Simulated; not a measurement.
# Calculated records

```xyz
5
Lattice="3.346 0.000 0.000 0.000 3.346 0.000 0.000 0.000 3.346" Properties=species:S:1:pos:R:3 pbc="T T T" subject="BeAgH3 (built on the sites of a database entry of NaBeH3): the cell at rest" method="DFT PBEsol, scalar-relativistic, plane waves, PAW" program="unnamed code" settings_of_one_run="cutoff 420 eV, 12×12×12 k-mesh, Methfessel-Paxton occupations, smearing width 0.2 eV" cost="4 runs, 7.7 s in all on 4 threads of Intel Xeon Platinum 8259CL at 2.50GHz (Skylake/Cascade Lake), shared host (the runs of this entry)" notes="The structure was built from a prototype and need not be the compound’s stable phase. The starting cell was built on a prototype and not taken from a measurement, so the phase need not exist." space_group_after_relaxation_within_0p01_a="Pm-3m" lattice_constant_a="3.346 Å" lattice_constant_b="3.346 Å" lattice_constant_c="3.346 Å" volume_per_atom="7.49 Å³"
Ag    1.673    1.673    1.673
Be    0.000    0.000    0.000
H     0.000    0.000    1.673
H     1.673    0.000    0.000
H     0.000    1.673    0.000
```

[Logs are printed without paths, hosts, clocks, repeated set-up lines and the standing remarks that a program may print on its own settings, such as how far it seeks lower states.]

[Hosts, paths, dates, database ids (printed as entryN), source tags and the programs' standing remarks are cut or masked in the printed files.]
